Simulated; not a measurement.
Entries from a set of simulations; values are calculated unless marked as measured.

## Ru(0001) / 6.0 Å vacuum / Ru(0001) under bias

The cell holds 24 atoms: 24 Ru. Cell: a = 2.706 Å, b = 2.706 Å, c = 67.101 Å, α = 90.0°, β = 90.0°, γ = 120.0°. It derives from Ru. Regions: left lead, 12 atoms (12 Ru); right lead, 12 atoms (12 Ru). Vacuum lies along c.

| Item | Value |
| --- | --- |
| method | plane-wave DFT, PBE, PAW files; density and current solved under bias between two reservoirs (Landauer), atoms on ideal sites; PAW set soft_1 (and 1 further level or step) |
| program | unnamed code |
| settings of one run | cutoff 420 eV, 8×8×1 k-mesh, Fermi-Dirac occupations, smearing width 0.1 eV, left face Ru(0001), right face Ru(0001), gap width 6 A, plane to plane, PAW set soft 1 |
| cost | 2 runs, 2.4 h in all on 4 threads of Arm Neoverse V1, shared host (the runs of this entry) |
| notes | The program’s warnings: xc potential rough in thin density. |
| conductance at 0 V | 3.7e13 S/m² |
| current density at 0.3 V | 9.07e12 A/m² |
| current density at 0.6 V | 1.52e13 A/m² |
| current density at 1 V | 1.82e13 A/m² |
| current density at 1.5 V | 2.39e13 A/m² |
| current density at 2 V | 3.34e13 A/m² |
| voltage drop at 2 V | 1.98 V |

The junction passes 3.3e13 A/m² at 2 V and has a conductance of 3.7e13 S/m² at 0 V. With 0.030 G0 per surface cell the junction is in the tunnelling regime.

[Hosts, paths, dates, database ids (printed as entryN), source tags and the programs' standing remarks are cut or masked in the printed files.]
